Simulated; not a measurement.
## Simulated STM of Ir(111)-(2x1)-Na surface alloy

Aim: Tersoff-Hamann images and vacuum spectra of Ir(111)-(2x1)-Na surface alloy.

Program: an electronic-structure code. Level of theory: plane-wave DFT, PBE, built-in PAW, in the first sound run; inputs show where later runs differ. Results are calculated unless marked as measured.

## (1) The starting structure

The cell holds 8 atoms: 7 Ir and 1 Na. Cell: a = 5.431 Å, b = 2.715 Å, c = 24.351 Å, α = 90.0°, β = 90.0°, γ = 60.0°. Vacuum lies along c.

## (2) Relaxing the slab

The structure is relaxed first, because levels and dipoles at a surface follow the positions of the outer atoms.

input.yaml reads:

```yaml
crystal:
  lattice:
    - [5.4305800795, 0.0, 0.0]
    - [1.3576450199, 2.3515101531, 0.0]
    - [0.0, 0.0, 24.3510751011]
  atoms:
    - { symbol: Ir, position: [0.0, 0.0, 0.3490605636] }
    - { symbol: Ir, position: [0.5, 0.0, 0.3490605636] }
    - { symbol: Ir, position: [0.16666667, 0.33333333, 0.4401047999] }
    - { symbol: Ir, position: [0.66666667, 0.33333333, 0.4401047999] }
    - { symbol: Ir, position: [0.33333333, 0.66666667, 0.5311490361] }
    - { symbol: Ir, position: [0.83333333, 0.66666667, 0.5311490361] }
    - { symbol: Ir, position: [0.0, 0.0, 0.6221932723] }
    - { symbol: Na, position: [0.5, 0.0, 0.6509394364] }
kpoints:
  mp_grid: { grid: [6, 12, 1] }
hamiltonian:
  xc: pbe
scf:
  occupations: { method: fermi_dirac, width: 0.1 }
  convergence: { dr2_threshold: 1.0e-08 }
efield:
  axis: 3
  dipole_correction: true
  ramp_position: 0.97
  ramp_width: 0.06
relax:
  f_tol: 0.015
  max_steps: 90
  constraints: [{ sites: [0, 1, 2, 3] }]
output:
  write_potential: true
  write_density: true
  volumetric_format: npy
```

Run with:

```
$ dft run input.yaml --threads 4 --pin off --max-ram 6144MiB --backend cpu --events-out ev --progress --plain --runs-dir out
```

Numbers of over 12 decimals in the logs are rounded to 6 here.

The log of the run:

```text
Engine: dft, aarch64-unknown-linux-gnu
Pseudopotentials: kind: paw
Pseudopotential: Ir, paw, valence charge 17, recommended cutoff 420 eV (normal), Ir.paw
Pseudopotential: Na, paw, valence charge 9, recommended cutoff 420 eV (normal), Na.paw
Functional definition: PBE
  parameter kappa = 0.804
  parameter beta = 0.066725
  exchange = pbe_x(kappa = kappa, mu = beta*pi^2/3)
  correlation = pbe_c(beta = beta)
Crystal: 8 atoms, lattice volume = 310.965 Å³
Basis set: ecut = 420 eV, 6111 PW (Γ), exchange–correlation on 80×40×360 points (8 copies of the dense FFT grid, shifted against one another)
Bands: 77, of which v1, the nominal top of the filled ones, is band 64 counted from 1 (63 counted from 0)
Symmetry: 2 space group operations
Space group: Pm (ITA 6), of the structure as read, at distance tolerance 6.8e-5 Å
k-points: 25 of 72 (time reversal used)
Non-local potential: Ir, projectors of the file, l = 0: 3, l = 1: 2, l = 2: 2, l = 3: 1
Non-local potential: Na, projectors of the file, l = 0: 3, l = 1: 2, l = 2: 1
PAW form: soft (Blöchl's): semilocal exchange-correlation on the pseudo side does not see the compensation charge
PAW one-centre angular grid: Ir, 590 points (default); XC on 64 Gauss nodes
PAW one-centre angular grid: Na, 110 points (default); XC on 64 Gauss nodes
Initial density: superposition of atomic densities (neutral atoms: chi_scale 0, normalization atom), corrected by the library's trained network
Initial wavefunctions: pseudopotential atomic-orbital guess
Functional: x = pbe(κ = 0.804, μ = 0.219515), c = pbe(β = 0.066725)
SCF iter   1: F=—  HF=-85029.932215 eV  |F-HF|=—  |Δ(HF+E_count)|=         —  Δρ=5.80e-3  dr2=3.16e-1  ethr=1.77e-3  p=0.126 e·Å  D=7.31e-2 V/Å  ΔV_dip=-1.78 eV  dr2_dipole=5.46e-2  V_vac-E_F(+/−)=3.53/5.31 eV  ⟨swp⟩=7.9  Hψ=8279  notcnv=0  defer=16
efield: sawtooth ramp at fractional position 0.9700 (set: `efield.ramp_position`, or a place that a band, a saddle search or an elastic batch's reference lends), width 0.0600; the density the first Hamiltonian is built on has a dipole p = 0.126 e·Å; the dipole correction subtracts the counter field D = 7.31e-2 V/Å, which shifts the + side's vacuum level by -1.78 eV against the − side's; the planar-averaged density in the ramp window peaks in size at 2.3e-5 e/Å³
preconditioner: auto → LDOS  [metal: Δε(μ)=0.004 eV  Ē_g=7.702 eV  σ=0.100 eV  W_gap=0.01  n_scr=54 (ndim 8)  ℏωp=17.6 eV  f_vac=0.570  D(μ)=8.92/eV (n_scr^D=46)  β→1.0]
SCF iter   2: F=—  HF=-85029.937015 eV  |F-HF|=—  |Δ(HF+E_count)|=   4.80e-3  Δρ=3.29e-3  dr2=3.42e-2  ethr=2.47e-4  p=0.121 e·Å  D=7.06e-2 V/Å  ΔV_dip=-1.72 eV  dr2_dipole=2.83e-4  V_vac-E_F(+/−)=3.71/5.43 eV  ⟨swp⟩=2.6  Hψ=3235  notcnv=0  defer=27
SCF iter   3: F=—  HF=-85029.931069 eV  |F-HF|=—  |Δ(HF+E_count)|=   5.95e-3  Δρ=1.26e-3  dr2=7.77e-3  ethr=2.67e-5  p=0.125 e·Å  D=7.28e-2 V/Å  ΔV_dip=-1.77 eV  dr2_dipole=9.48e-5  V_vac-E_F(+/−)=3.70/5.47 eV  ⟨swp⟩=2.4  Hψ=3568  notcnv=0  defer=27
SCF iter   4: F=—  HF=-85029.929659 eV  |F-HF|=—  |Δ(HF+E_count)|=   1.41e-3  Δρ=2.99e-4  dr2=4.24e-4  ethr=6.07e-6  p=0.123 e·Å  D=7.17e-2 V/Å  ΔV_dip=-1.75 eV  dr2_dipole=1.18e-5  V_vac-E_F(+/−)=3.72/5.46 eV  ⟨swp⟩=2.6  Hψ=3051  notcnv=0  defer=27
SCF iter   5: F=—  HF=-85029.929644 eV  |F-HF|=—  |Δ(HF+E_count)|=   1.50e-5  Δρ=8.99e-5  dr2=5.59e-5  ethr=3.31e-7  p=0.123 e·Å  D=7.14e-2 V/Å  ΔV_dip=-1.74 eV  dr2_dipole=3.00e-7  V_vac-E_F(+/−)=3.73/5.47 eV  ⟨swp⟩=2.2  Hψ=3157  notcnv=0  defer=27
SCF iter   6: F=—  HF=-85029.929653 eV  |F-HF|=—  |Δ(HF+E_count)|=   8.81e-6  Δρ=2.82e-5  dr2=5.25e-6  ethr=4.36e-8  p=0.122 e·Å  D=7.11e-2 V/Å  ΔV_dip=-1.73 eV  dr2_dipole=1.31e-8  V_vac-E_F(+/−)=3.74/5.47 eV  ⟨swp⟩=2.3  Hψ=2788  notcnv=0  defer=27
SCF iter   7: F=—  HF=-85029.929663 eV  |F-HF|=—  |Δ(HF+E_count)|=   9.96e-6  Δρ=1.16e-5  dr2=5.11e-7  ethr=4.10e-9  p=0.122 e·Å  D=7.10e-2 V/Å  ΔV_dip=-1.73 eV  dr2_dipole=2.66e-8  V_vac-E_F(+/−)=3.74/5.47 eV  ⟨swp⟩=2.7  Hψ=3192  notcnv=0  defer=27
SCF iter   8: F=—  HF=-85029.929663 eV  |F-HF|=—  |Δ(HF+E_count)|=   7.11e-7  Δρ=3.31e-6  dr2=6.75e-8  ethr=3.99e-10  p=0.122 e·Å  D=7.10e-2 V/Å  ΔV_dip=-1.73 eV  dr2_dipole=5.21e-9  V_vac-E_F(+/−)=3.74/5.47 eV  ⟨swp⟩=2.5  Hψ=2890  notcnv=0  defer=27
SCF iter   9: F=-85029.929663 eV  HF=-85029.929663 eV  |F-HF|=1.72e-8  |Δ(HF+E_count)|=   1.10e-7  Δρ=9.97e-7  dr2=6.75e-9  ethr=7.81e-12  p=0.122 e·Å  D=7.09e-2 V/Å  ΔV_dip=-1.73 eV  dr2_dipole=3.60e-10  V_vac-E_F(+/−)=3.74/5.47 eV  ⟨swp⟩=10.8  Hψ=13989  notcnv=0
SCF 1 converged in 9 iterations: F = -85029.929663 eV  dr2 = 6.75e-9
  greatest PAW one-centre occupation: 1.000 electrons in one spin orbital (limit 2), on the Ir atom at site 2 (counted from 0), in its partial waves of l = 0
relax step   1: F+E_penalty+E_count = -85029.92966346 eV  Δ(F+E_penalty+E_count) = +0.000e0 eV  max|allowed force component| = 1.064e0 eV/Å  Δτ_max = 0.0000 Å  (9 SCF iters, accepted)
Initial density: handed on by an earlier stage of this run
Initial wavefunctions: those handed on with the density
SCF iter   1: F=—  HF=-85030.076173 eV  |F-HF|=—  |Δ(HF+E_count)|=         —  Δρ=1.11e-2  dr2=4.71e0  ethr=3.10e-3  p=0.122 e·Å  D=7.09e-2 V/Å  ΔV_dip=-1.73 eV  dr2_dipole=2.05e0  V_vac-E_F(+/−)=3.68/5.41 eV  ⟨swp⟩=4.8  Hψ=4589  notcnv=0  defer=12
efield: sawtooth ramp at fractional position 0.9700 (set: `efield.ramp_position`, or a place that a band, a saddle search or an elastic batch's reference lends), width 0.0600; the density the first Hamiltonian is built on has a dipole p = 0.122 e·Å; the dipole correction subtracts the counter field D = 7.09e-2 V/Å, which shifts the + side's vacuum level by -1.73 eV against the − side's; the planar-averaged density in the ramp window peaks in size at 5.1e-6 e/Å³
preconditioner: auto → LDOS  [metal: Δε(μ)=0.013 eV  Ē_g=7.802 eV  σ=0.100 eV  W_gap=0.03  n_scr=54 (ndim 8)  ℏωp=17.6 eV  f_vac=0.571  D(μ)=9.50/eV (n_scr^D=54)  β→1.0]
SCF iter   2: F=—  HF=-85030.026339 eV  |F-HF|=—  |Δ(HF+E_count)|=   4.98e-2  Δρ=4.43e-3  dr2=1.57e-1  ethr=3.10e-3  p=0.157 e·Å  D=9.15e-2 V/Å  ΔV_dip=-2.23 eV  dr2_dipole=2.24e-2  V_vac-E_F(+/−)=3.28/5.50 eV  ⟨swp⟩=2.1  Hψ=2347  notcnv=0  defer=24
SCF iter   3: F=—  HF=-85030.009749 eV  |F-HF|=—  |Δ(HF+E_count)|=   1.66e-2  Δρ=2.58e-3  dr2=6.47e-2  ethr=1.23e-4  p=0.150 e·Å  D=8.73e-2 V/Å  ΔV_dip=-2.13 eV  dr2_dipole=3.32e-4  V_vac-E_F(+/−)=3.36/5.49 eV  ⟨swp⟩=3.0  Hψ=3799  notcnv=0  defer=25
[...]
SCF iter   7: F=—  HF=-85030.046083 eV  |F-HF|=—  |Δ(HF+E_count)|=   8.35e-7  Δρ=9.14e-6  dr2=4.78e-7  ethr=1.70e-9  p=0.164 e·Å  D=9.52e-2 V/Å  ΔV_dip=-2.32 eV  dr2_dipole=8.05e-9  V_vac-E_F(+/−)=3.17/5.48 eV  ⟨swp⟩=2.9  Hψ=3558  notcnv=0  defer=23
SCF iter   8: F=—  HF=-85030.046084 eV  |F-HF|=—  |Δ(HF+E_count)|=   3.92e-7  Δρ=3.44e-6  dr2=7.31e-8  ethr=1.12e-10  p=0.164 e·Å  D=9.52e-2 V/Å  ΔV_dip=-2.32 eV  dr2_dipole=5.23e-13  V_vac-E_F(+/−)=3.16/5.48 eV  ⟨swp⟩=3.3  Hψ=4092  notcnv=0  defer=23
SCF iter   9: F=—  HF=-85030.046084 eV  |F-HF|=—  |Δ(HF+E_count)|=   1.23e-7  Δρ=1.38e-6  dr2=1.53e-8  ethr=1.71e-11  p=0.164 e·Å  D=9.53e-2 V/Å  ΔV_dip=-2.32 eV  dr2_dipole=6.17e-11  V_vac-E_F(+/−)=3.16/5.48 eV  ⟨swp⟩=3.0  Hψ=4191  notcnv=0  defer=23
SCF iter  10: F=-85030.046084 eV  HF=-85030.046084 eV  |F-HF|=3.16e-9  |Δ(HF+E_count)|=   2.50e-8  Δρ=4.37e-7  dr2=1.28e-9  ethr=2.34e-12  p=0.164 e·Å  D=9.53e-2 V/Å  ΔV_dip=-2.32 eV  dr2_dipole=1.01e-10  V_vac-E_F(+/−)=3.16/5.48 eV  ⟨swp⟩=10.0  Hψ=13125  notcnv=0
SCF 3 converged in 10 iterations: F = -85030.046084 eV  dr2 = 1.28e-9
relax step   3: F+E_penalty+E_count = -85030.04608372 eV  Δ(F+E_penalty+E_count) = -5.042e-2 eV  max|allowed force component| = 7.354e-2 eV/Å  Δτ_max = 0.1952 Å  (10 SCF iters, accepted)
[...]
relax step   4: F+E_penalty+E_count = -85030.04742129 eV  Δ(F+E_penalty+E_count) = -1.338e-3 eV  max|allowed force component| = 2.919e-2 eV/Å  Δτ_max = 0.0404 Å  (8 SCF iters, accepted)
SCF iter   1: F=—  HF=-85030.047722 eV  |F-HF|=—  |Δ(HF+E_count)|=         —  Δρ=3.79e-4  dr2=8.89e-4  ethr=9.73e-6  p=0.160 e·Å  D=9.30e-2 V/Å  ΔV_dip=-2.27 eV  dr2_dipole=2.60e-4  V_vac-E_F(+/−)=3.22/5.48 eV  ⟨swp⟩=2.0  Hψ=3515  notcnv=0  defer=25
efield: sawtooth ramp at fractional position 0.9700 (set: `efield.ramp_position`, or a place that a band, a saddle search or an elastic batch's reference lends), width 0.0600; the density the first Hamiltonian is built on has a dipole p = 0.160 e·Å; the dipole correction subtracts the counter field D = 9.30e-2 V/Å, which shifts the + side's vacuum level by -2.27 eV against the − side's; the planar-averaged density in the ramp window peaks in size at 6.5e-6 e/Å³
preconditioner: auto → LDOS  [metal: Δε(μ)=0.027 eV  Ē_g=7.694 eV  σ=0.100 eV  W_gap=0.07  n_scr=54 (ndim 8)  ℏωp=17.6 eV  f_vac=0.565  D(μ)=9.16/eV (n_scr^D=46)  β→1.0]
SCF iter   2: F=—  HF=-85030.047675 eV  |F-HF|=—  |Δ(HF+E_count)|=   4.71e-5  Δρ=1.43e-4  dr2=1.00e-4  ethr=6.94e-7  p=0.160 e·Å  D=9.33e-2 V/Å  ΔV_dip=-2.27 eV  dr2_dipole=3.33e-6  V_vac-E_F(+/−)=3.21/5.48 eV  ⟨swp⟩=2.0  Hψ=2944  notcnv=0  defer=25
SCF iter   3: F=—  HF=-85030.047660 eV  |F-HF|=—  |Δ(HF+E_count)|=   1.51e-5  Δρ=6.58e-5  dr2=3.08e-5  ethr=7.83e-8  p=0.160 e·Å  D=9.32e-2 V/Å  ΔV_dip=-2.27 eV  dr2_dipole=2.63e-7  V_vac-E_F(+/−)=3.21/5.48 eV  ⟨swp⟩=3.2  Hψ=3995  notcnv=0  defer=25
SCF iter   4: F=—  HF=-85030.047668 eV  |F-HF|=—  |Δ(HF+E_count)|=   8.15e-6  Δρ=1.70e-5  dr2=1.79e-6  ethr=2.41e-8  p=0.160 e·Å  D=9.32e-2 V/Å  ΔV_dip=-2.27 eV  dr2_dipole=2.71e-8  V_vac-E_F(+/−)=3.21/5.48 eV  ⟨swp⟩=2.3  Hψ=2888  notcnv=0  defer=25
SCF iter   5: F=—  HF=-85030.047662 eV  |F-HF|=—  |Δ(HF+E_count)|=   5.62e-6  Δρ=6.12e-6  dr2=2.70e-7  ethr=1.40e-9  p=0.160 e·Å  D=9.32e-2 V/Å  ΔV_dip=-2.27 eV  dr2_dipole=4.63e-12  V_vac-E_F(+/−)=3.21/5.48 eV  ⟨swp⟩=2.2  Hψ=2932  notcnv=0  defer=25
SCF iter   6: F=—  HF=-85030.047662 eV  |F-HF|=—  |Δ(HF+E_count)|=   1.35e-7  Δρ=2.09e-6  dr2=2.85e-8  ethr=2.11e-10  p=0.160 e·Å  D=9.32e-2 V/Å  ΔV_dip=-2.27 eV  dr2_dipole=6.13e-10  V_vac-E_F(+/−)=3.21/5.48 eV  ⟨swp⟩=2.4  Hψ=3048  notcnv=0  defer=25
SCF iter   7: F=-85030.047662 eV  HF=-85030.047662 eV  |F-HF|=7.16e-9  |Δ(HF+E_count)|=   2.83e-8  Δρ=6.72e-7  dr2=1.72e-9  ethr=7.81e-12  p=0.160 e·Å  D=9.32e-2 V/Å  ΔV_dip=-2.27 eV  dr2_dipole=2.44e-11  V_vac-E_F(+/−)=3.21/5.48 eV  ⟨swp⟩=10.3  Hψ=13621  notcnv=0
SCF 5 converged in 7 iterations: F = -85030.047662 eV  dr2 = 1.72e-9
relax step   5: F+E_penalty+E_count = -85030.04766237 eV  Δ(F+E_penalty+E_count) = -2.411e-4 eV  max|allowed force component| = 1.063e-2 eV/Å  Δτ_max = 0.0069 Å  (7 SCF iters, accepted)
NSCF: frozen V_eff on 25 k-points
the band table was solved once a step of the walk had ended and its energy, with any forces and stress, was formed, with the checks that follow a solve (9444 applications of the Hamiltonian). They found nothing against the state; the energy, forces and stress were not computed again (output.eigenvalues in the input reference)
WARN: The output density's exchange-correlation potential varies sharply where the density is thin. Do not read a vacuum level from v_tot or v_xc, or from such a field of the output density. On a cell that repeats whose density bears no net charge and no dipole along the vacuum's axis use v_es (v_loc + v_h of the components); under efield.dipole_correction with no amplitude use v_es + v_field, which holds any externa [...]
SCF converged after 7 iterations
Free energy (F): -85030.047662 eV
Harris-Foulkes:  -85030.047662 eV  (|F-HF|=7.16e-9)
Internal energy: -85029.744287 eV  (E = F + TS)
E sigma→0 (E₀):  -85029.895975 eV
Entropy (-TS):   -0.303375 eV (-37.922 meV/atom)
Fermi energy:    5.724552 eV
Dipole field:    D = 0.093200 V/Å  (p = 0.160165 e·Å, saw-weighted, corrected)
Work function:   Φ+ = 3.2136 eV   Φ− = 5.4832 eV
Levels:          The Fermi level and band energies are counted from a zero that moves with the ramp; work functions are not
--- Per-component energies (eV) ---
  E_band       = -3105.612760
  E_kinetic    = 4471.975301
  E_local      = -203199.349935  (includes V_loc(G=0)·N_el)
  E_nonlocal   = 627.377522
  E_hartree    = 99397.006558
  E_xc         = -1908.525733
  E_vxc        = -2142.141834  (∫ρ·V_xc dr)
  E_paw        = -64827.254598  (= ΣΔE_a)
  E_vpaw       = -1663.458561  (= ΣTr[D̂ρ^β])
  E_aug_tail   = 0.000365  (compensation charges beyond the density's cutoff)
  E_efield     = 0.007464  (sawtooth field / dipole correction)
  E_vefield    = 5.970248  (∫n·V_field dr)
  E_ewald      = 80409.018768
  E_smearing   = -0.303375  (= −TS)
  E_closure    = -0.000000  (closes the sum)
  Σ components = -85030.047662   (vs F -85030.047662, Δ=0.00e0)
--- Forces (eV/Å), atoms counted from 1 ---
  atom   1  Ir     0.06465798    -0.03733030     0.15496676
  atom   2  Ir    -0.05046881     0.02913818     0.24795708
  atom   3  Ir     0.04385270    -0.02531837    -0.33638572
  atom   4  Ir    -0.07167450     0.04138129    -0.07280329
  atom   5  Ir    -0.00354244     0.00204523     0.01062623
  atom   6  Ir     0.00702833    -0.00405781     0.00128145
  atom   7  Ir     0.00526742    -0.00304115    -0.00599727
  atom   8  Na     0.00488315    -0.00281929     0.00035646
  max |Σ_I F_I| component: 3.84e-6 eV/Å
--- Band table (eV; the first three rows and the last of 25) ---
  k-point 0: bands = [... 60 lower, 5.0932, 5.3962, 5.6360, 5.8492, 5.9380, 6.0797, 6.4020, 6.4261, ... 9 higher]
  k-point 1: bands = [... 60 lower, 5.0322, 5.0959, 5.4238, 5.5380, 5.6488, 6.0191, 6.2439, 6.2813, ... 9 higher]
  k-point 2: bands = [... 60 lower, 4.5886, 4.6988, 5.0483, 5.1458, 5.4378, 5.5987, 5.8407, 6.2543, ... 9 higher]
  k-point 24: bands = [... 60 lower, 5.0978, 5.1147, 6.0127, 6.1359, 6.4924, 6.7671, 7.0625, 8.2697, ... 9 higher]
--- Relaxed structure (5 steps of the walk, 5 accepted, 0 SCFs on fresh bases) ---
  F+E_penalty+E_count = -85030.04766237 eV   max|allowed force component| = 1.063e-2 eV/Å
  atoms:
    - { symbol: Ir, position: [0.0, 0.0, 0.3490605636] }
    - { symbol: Ir, position: [0.500000, 0, 0.3490605636] }
    - { symbol: Ir, position: [0.166667, 0.333333, 0.440105] }
    - { symbol: Ir, position: [0.666667, 0.333333, 0.440105] }
    - { symbol: Ir, position: [0.330564, 0.669436, 0.530741] }
    - { symbol: Ir, position: [0.827871, 0.672129, 0.531818] }
    - { symbol: Ir, position: [0.022615, -0.022615, 0.618494] }
    - { symbol: Na, position: [0.518906, -0.018906, 0.662939] }
```

It took 72 s on 4 threads of Arm Neoverse V2, shared host; peak memory 0.99 GiB.

Step by step:

| step | energy less that of the first step (eV) | largest force component (eV/Å) |
| --- | --- | --- |
| 1 | 0.0000 | 1.0644 |
| 2 | -0.0660 | 1.0398 |
| 3 | -0.1164 | 0.0735 |
| 4 | -0.1178 | 0.0292 |
| 5 | -0.1180 | 0.0106 |

The run keeps the 2 symmetry operations that it works with, so distortions that break them were not tested.

The atoms that moved most (Å):

| atom | dx | dy | dz | length |
| --- | --- | --- | --- | --- |
| Na8 | 0.077 | -0.044 | 0.292 | 0.305 |
| Ir7 | 0.092 | -0.053 | -0.090 | 0.139 |
| Ir6 | -0.022 | 0.013 | 0.016 | 0.030 |
| Ir5 | -0.011 | 0.007 | -0.010 | 0.016 |

This step gave:

```yaml
energy_at_zero_smearing: -85029.8960 eV
work_function_upper_face: 3.214 eV
work_function_lower_face: 5.483 eV
dipole_along_the_normal: 0.1602 e·Å
step_between_the_vacuum_levels: -2.270 eV
```

The relaxation took 5 steps and lowered the energy by 0.12 eV; the largest force on the free atoms ends at 0.011 eV/Å.

The work function of the upper face is 3.21 eV.

(Part 1 of 3 ends here.)

[Logs are printed without paths, hosts, clocks, repeated set-up lines and the standing remarks that a program may print on its own settings, such as how far it seeks lower states.]

[Hosts, paths, dates, database ids (printed as entryN), source tags and the programs' standing remarks are cut or masked in the printed files.]
